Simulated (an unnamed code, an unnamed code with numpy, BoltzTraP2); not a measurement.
# What limits the mobility in LaAgS2 (invented, alpha-NaFeO2 type)

Wanted: Fröhlich constants, polaron energies and a first estimate of mobilities in LaAgS2 (invented, alpha-NaFeO2 type). The cell was relaxed beforehand at this level; its volume lies 15.8 % under that of the starting entry.

Program: the unnamed code. Level of theory: DFT LDA, scalar-relativistic, plane waves, PAW. Results are calculated unless marked as measured.

### 1. The structure

It takes space group R-3m (No. 166, trigonal). Conventional cell: a = 4.198 Å, b = 4.198 Å, c = 16.658 Å, α = 90.00°, β = 90.00°, γ = 120.00°. Nearest to Ag lie 6 S at 2.76 Å. La has 6 S at 2.83 Å nearest. S has 3 Ag at 2.76 Å and 3 La at 2.83 Å nearest. Farther neighbours and most contacts between anions are not listed.

### 2. Tight relaxation

The runs that follow take small differences, which need a base closer to rest than an ordinary relaxation gives.

The input, input.yaml:

```yaml
crystal:
  lattice:
    - [2.0987908339, 1.2117373162, 5.552648683]
    - [-2.0987908339, 1.2117373162, 5.552648683]
    - [0.0, -2.4234750426, 5.5526485935]
  atoms:
    - { symbol: Ag, position: [1.0, 0.0, 0.0] }
    - { symbol: La, position: [0.5, 0.5, 0.5] }
    - { symbol: S, position: [0.2546182379, 0.2546182379, 0.2546182379] }
    - { symbol: S, position: [0.7453817621, 0.7453817621, 0.7453817621] }
kpoints:
  mp_grid: { grid: [9, 9, 9] }
hamiltonian:
  xc: lda
scf:
  occupations: { method: fixed }
output:
  forces: true
  stress: true
  eigenvalues: true
relax:
  adjacent_minimum: "off"
  f_tol: 0.001
  max_steps: 60
  cell: { stress_tol: 0.01 }
```

Command:

```
> dft run input.yaml --threads 2 --pin off --max-ram 5120MiB --backend cpu --events-out ev --progress --plain --runs-dir out
```

Numbers of over 12 decimals in the logs are rounded to 6 here.

Output:

```text
[...]
cell:  # Å, volume = 84.6858 Å³
    - [2.098807, 1.211747, 5.549766]
    - [-2.098807, 1.211747, 5.549766]
    - [0, -2.423494, 5.549765]
  atoms:
    - { symbol: Ag, position: [1.0, 0.0, 0.0] }
    - { symbol: La, position: [0.5, 0.5, 0.500000] }
    - { symbol: S, position: [0.254652, 0.254652, 0.254652] }
    - { symbol: S, position: [0.745348, 0.745348, 0.745348] }
[key lines of the parts left out:]
SCF converged after 6 iterations
Free energy (F): -15278.705322 eV
Fermi energy:    10.504232 eV
P = ⅓ Tr σ = -0.0012 GPa (-0.012 kbar)
```

The job ended after 15 s (2 threads of Intel Xeon at 2.60GHz (Ice Lake), shared host; peak memory 0.52 GiB; 30 s of CPU time).

Little changed from the start: no atom moved by 0.005 Å and no cell edge by 0.1 %.

This step gave:

| Property | Result |
| --- | --- |
| free energy | -15278.7053 eV |
| pressure | -0.001166 GPa |
| energy per atom | -3819.6763 eV |
| volume per atom | 21.17 Å³ |
| VBM k | 0.1111, 0.4444, -0.3333 |
| CBM k | 0.1111, 0.3333, 0.3333 |
| gap on the ground-state mesh | 1.924 eV |
| direct gap on the ground-state mesh | 1.984 eV |

### 3. Curvature at the band edges

Central differences along 13 directions give the curvature at each extremum. Two step lengths are used, which the caption names.

The input, input.yaml:

```yaml
crystal:
  lattice:
    - [2.0988074848, 1.2117469297, 5.5497655187]
    - [-2.0988074848, 1.2117469297, 5.5497655187]
    - [0.0, -2.4234942693, 5.5497654291]
  atoms:
    - { symbol: Ag, position: [1.0, 0.0, 0.0] }
    - { symbol: La, position: [0.5, 0.5, 0.5] }
    - { symbol: S, position: [0.2546520149, 0.2546520149, 0.2546520149] }
    - { symbol: S, position: [0.7453479851, 0.7453479851, 0.7453479851] }
kpoints:
  mp_grid: { grid: [9, 9, 9] }
hamiltonian:
  xc: lda
scf:
  occupations: { method: gaussian, width: 0.01 }
  n_extra_bands: 10
output:
  eigenvalues: true
  eigenstates:
    kpoints:
      - [0.052825514, 0.302349188, 0.302349188]
      - [0.055497799, 0.299676903, 0.302349188]
      - [0.054368358, 0.303892032, 0.299263499]
      - [0.059891695, 0.309415369, 0.309415369]
      - [0.05580606, 0.301550553, 0.300167276]
      - [0.053624149, 0.299368642, 0.304531099]
      - [0.059711649, 0.305456142, 0.307345732]
      - [0.04971856, 0.295463053, 0.297352644]
      [... 257 more points cut here ...]
checkpoint:
  read: start.run
  write: ck
  compress: false
  write_wavefunctions: false
  write_every: 100000
```

Output:

```text
[...]
Crystal: 4 atoms, lattice volume = 84.686 Å³
Basis set: ecut = 420 eV, 1645 PW (Γ), FFT grids on a1−a3, a2−a3, a3
Bands: 31, of which v1, the nominal top of the filled ones, is band 21 counted from 1 (20 counted from 0)
Symmetry: 12 space group operations
[...]
k-points: 85 of 729
[...]
--- Band table (eV; the first three rows and the last of 85) ---
  k-point 0: bands = [... 17 lower, 9.0396, 9.1540, 9.1540, 9.8924, 12.9060, 13.2269, 13.4557, 13.4557, ... 6 higher]
  k-point 1: bands = [... 17 lower, 8.7686, 9.1968, 9.4262, 10.1506, 12.8801, 13.3087, 13.3635, 13.5391, ... 6 higher]
  k-point 2: bands = [... 17 lower, 8.4032, 8.7309, 9.7814, 10.1174, 12.6716, 13.2131, 13.3429, 13.7162, ... 6 higher]
  k-point 84: bands = [... 17 lower, 8.3946, 8.6568, 9.9291, 10.0993, 12.7653, 12.9732, 13.1816, 13.5930, ... 6 higher]
[key lines of the parts left out:]
SCF converged after 2 iterations
Free energy (F): -15278.705322 eV
Fermi energy:    11.466150 eV
```

Elapsed: 9 s, on 2 threads; peak memory 0.64 GiB.

This step gave:

| Property | Result |
| --- | --- |
| gap | 1.853 eV |
| least direct gap at the extrema | 1.926 eV |

Principal masses from central differences at 0.008 and 0.03 1/Å; none where several bands meet, where no mass tensor could be fitted or where the gap at the point is too small for a parabola. Band extrema:

```csv
band,point,k1,k2,k3,valleys in the zone,degeneracy,E - E_VBM (eV),direct gap there (eV),m1 (m_e),m2 (m_e),m3 (m_e),DOS mass of one valley (m_e),conductivity mass (m_e),non-parabolicity (1/eV)
conduction,"(0.05,0.3,0.3)",0.0528,0.3023,0.3023,6,1,1.853,1.944,0.343,0.846,1.24,0.711,0.612,-
conduction,"(0.22,0.22,0.44)",0.2162,0.2162,0.435,6,1,2.05,3.125,0.437,0.452,1.02,0.586,0.547,-
conduction,T,-0.5,-0.5,-0.5,1,1,2.18,2.367,0.509,0.509,0.699,0.566,0.56,-
valence,"(-0.76,-0.5,-0.24)",0.2427,-0.5,-0.2427,6,1,0,2.22,0.224,0.9,1.37,0.651,0.476,-
valence,"(0.02,0.28,0.28)",0.0154,0.2805,0.2805,6,1,-0.0678,1.926,0.284,1.39,1.52,0.842,0.612,-
```

The refined gap is 1.853 eV, 71 meV under the value on the ground-state mesh, which misses an extremum. Spin–orbit coupling is left out, and with these heavy atoms it can move the edges and change the masses.

### 4. Deformation potentials

Levels of different cells share no zero. Differences between bands need none; single edges are taken against a deep semicore band.

This step: DFT LDA, scalar-relativistic, plane waves, PAW (unnamed code with numpy post-processing).

Numbers from this step:

* modulus for uniform scaling (Voigt): 83.6 GPa
* conduction volume potential: -1.872 eV, from the deepest semicore band
* valence volume potential: -4.502 eV, from the deepest semicore band
* longitudinal constants: 133.9, 133.9, 71.3 GPa, along x, y and z of the run's Cartesian frame, ions relaxed
* effective acoustic potentials: 2.17, 4.95 eV, electrons and holes, as the scattering model takes them: the volume part, with a shear part where a uniaxial potential or b and d were obtained; below cubic symmetry the r.m.s. over the strain directions that were run, each counted once
* bulk modulus: 69.6 GPa
* volume deformation potential of the gap: 2.629 eV, dE_gap/dlnV
* pressure coefficient of the gap: -41.8 meV/GPa

Central differences at +-0.005; hydro per unit volume strain; mean over a degenerate set; potential at the nuclei: smooth potential under a Gaussian of 0.2 Å, mean over atoms; neither reference gives absolute potentials. Deformation, by row:

```
strain        band               point  kx (Å⁻¹)  ky (Å⁻¹)  kz (Å⁻¹)  dE/d(strain), from the electrostatic potential at the nuclei (eV)  the same from the deepest semicore band (eV)  lowest branch less the mean (eV)  highest branch less the mean (eV)
 hydro  conduction      (0.05,0.3,0.3)     0.373     0.216    -0.248                                                                  -                                        -1.872                                 -                                  -
 hydro  conduction    (0.22,0.22,0.44)         0     0.378    -0.327                                                                  -                                        -3.659                                 -                                  -
 hydro  conduction                   T         0         0    -0.566                                                                  -                                        -0.837                                 -                                  -
 hydro     valence  (-0.76,-0.5,-0.24)     0.385     0.667    -0.566                                                                  -                                        -4.502                                 -                                  -
    xx  conduction      (0.05,0.3,0.3)     0.373     0.216    -0.248                                                                  -                                        -1.101                                 -                                  -
    xx  conduction      (0.05,0.3,0.3)         0    -0.431    -0.248                                                                  -                                        -2.288                                 -                                  -
    xx  conduction    (0.22,0.22,0.44)         0     0.378    -0.327                                                                  -                                        -3.831                                 -                                  -
    xx  conduction    (0.22,0.22,0.44)     0.328    -0.189    -0.327                                                                  -                                        -4.545                                 -                                  -
    xx  conduction                   T         0         0    -0.566                                                                  -                                        -0.637                                 -                                  -
    xx     valence  (-0.76,-0.5,-0.24)     0.385     0.667    -0.566                                                                  -                                        -4.898                                 -                                  -
    xx     valence  (-0.76,-0.5,-0.24)      0.77         0    -0.566                                                                  -                                        -2.003                                 -                                  -
    zz  conduction      (0.05,0.3,0.3)     0.373     0.216    -0.248                                                                  -                                        -2.621                                 -                                  -
    zz  conduction    (0.22,0.22,0.44)         0     0.378    -0.327                                                                  -                                        -2.363                                 -                                  -
    zz  conduction                   T         0         0    -0.566                                                                  -                                        -1.221                                 -                                  -
    zz     valence  (-0.76,-0.5,-0.24)     0.385     0.667    -0.566                                                                  -                                        -5.633                                 -                                  -
```

One per cent more volume, by uniform scaling, moves the gap of 1.85 eV by +26 meV.

### 5. Zone-centre phonons and dielectric response

The response to fields and displacements at Γ gives ε∞, the Born charges and the optical modes.

This step: DFT LDA, scalar-relativistic, plane waves, PAW (unnamed code).

input.yaml, the sections that differ from step 3:

```yaml
scf:
  occupations: { method: fixed }
output:
  eigenvalues: true
phonons:
  method: dfpt
  dielectric: true
  rigid_motions: translations
# crystal, kpoints, hamiltonian: as in step 3
# checkpoint: removed
```

Output:

```text
[...]
Crystal: 4 atoms, lattice volume = 84.686 Å³
Basis set: ecut = 420 eV, 1645 PW (Γ), exchange–correlation on 90×90×90 points (8 copies of the dense FFT grid, shifted against one another)
Bands: 26, of which v1, the nominal top of the filled ones, is band 21 counted from 1 (20 counted from 0)
Symmetry: 12 space group operations
k-points: 205 of 729 (irreducible under 2 space group operations, time reversal used)
[...]
optical modes at Γ + LO–TO along q̂ = [1.0000, 0.0000, 0.0000]:
      ω (cm⁻¹)  modes    IR ((D/Å)²/amu)
[...]
optical modes at Γ + LO–TO along q̂ = [0.0000, 1.0000, 0.0000]:
      ω (cm⁻¹)  modes    IR ((D/Å)²/amu)
[...]
optical modes at Γ + LO–TO along q̂ = [0.0000, 0.0000, 1.0000]:
      ω (cm⁻¹)  modes    IR ((D/Å)²/amu)
[...]
182.25      2            34.8456
        212.09      2             0.0000
        243.14      1            10.6551
        258.40      1             0.0000
[key lines of the parts left out:]
SCF converged after 9 iterations
Free energy (F): -15278.705326 eV
Fermi energy:    10.504232 eV
```

The job ended after 4.9 min (2 threads; peak memory 2.3 GiB; 9.5 min of CPU time).

Numbers from this step:

| Quantity | Value |
| --- | --- |
| VBM k | 0.3333, -0.4444, -0.1111 |
| point group | -3m |

ε∞:

```
9.69 0.00 0.00
0.00 9.69 0.00
0.00 0.00 8.17
```

ε₀ (ions relaxed, fixed cell):

```
42.46  0.00  0.00
 0.00 42.46  0.00
 0.00  0.00 32.08
```

Born charge (rows field, columns displacement) (e), principal values of the symmetric part by kind of site:

```csv
atom,atoms with these values,low,middle,high,mean
Ag1,1,0.93,1.69,1.69,1.43
La2,1,3.84,4.59,4.59,4.34
S3,2,-3.14,-3.14,-2.39,-2.89
```

In full for Ag1:

```
1.69 0.00 0.00
0.00 1.69 0.00
0.00 0.00 0.93
```

Transverse modes. Infrared lines, with heights relative to the strongest:

```csv
position (cm⁻¹),label,"IR intensity ((D/A)^2/amu), degenerate modes summed, relative"
34,Eu,5.1
41,A2u,2.9
164,A2u,28
182,Eu,100
212,Eg,0.0
258,A1g,0.0
```

No LO-TO term; unit eigenvectors of the mass-weighted matrix. Modes at Γ, with each element's share of the kinetic energy:

```
mode  frequency (cm⁻¹)  symmetry  Ag %  La %  S %
   1               0.0         -    35    45   21
   2               0.0         -    35    45   21
   3               0.0         -    35    45   21
   4              33.7        Eu    65    24   11
   5              33.7        Eu    65    24   11
   6              41.3       A2u    64    16   20
   7             164.5       A2u     1    39   59
   8             182.3        Eu     0    31   69
   9             182.3        Eu     0    31   69
  10             212.1        Eg     0     0  100
  11             212.1        Eg     0     0  100
  12             258.4       A1g     0     0  100
```

Displacements in mode 5 (33.7 cm⁻¹), the largest set to 1:
```
Ag1  1.00  0.00  0.00
La2 -0.54  0.00  0.00
S3  -0.52  0.00  0.00
S4  -0.52  0.00  0.00
```

Displacements in mode 9 (182.3 cm⁻¹), the largest set to 1:
```
Ag1  0.00  0.00  0.00
La2 -0.46  0.00  0.00
S3   1.00  0.00  0.00
S4   1.00  0.00  0.00
```

The ions raise the dielectric constant from 9.19 to 39, as means over the axes. At Γ itself the modes leave out the LO-TO term; with it the longitudinal polar modes lie above their transverse partners.

### 6. Models fed with these numbers

The masses and dielectric data now enter closed formulas: Feynman's polaron for polar coupling, and, with the potentials and the stiffness, relaxation times for acoustic, polar and impurity scattering.

This step: DFT LDA, scalar-relativistic, plane waves, PAW (unnamed code with numpy post-processing).

Numbers from this step:

```yaml
electron_hydrogenic_level: 5.47 meV, effective-mass donor or acceptor, conductivity mass and static constant
electron_bohr_radius: 33.7 Å
hole_hydrogenic_level: 4.26 meV, effective-mass donor or acceptor, conductivity mass and static constant
hole_bohr_radius: 43.3 Å
froehlich_estimate_of_the_gap_shift: -86.7 meV, zero-point, weak-coupling estimate
wannier_exciton_binding: 43.2, 2.4 meV, with eps_inf and with eps_static
```

[end of part 1 of 2]

[Launcher and loader lines and one remark on files are left out of these logs.]

[Logs are printed without paths, hosts, clocks, repeated set-up lines and the standing remarks that a program may print on its own settings, such as how far it seeks lower states.]

[Hosts, paths, dates, database ids (printed as entryN), source tags and the programs' standing remarks are cut or masked in the printed files.]
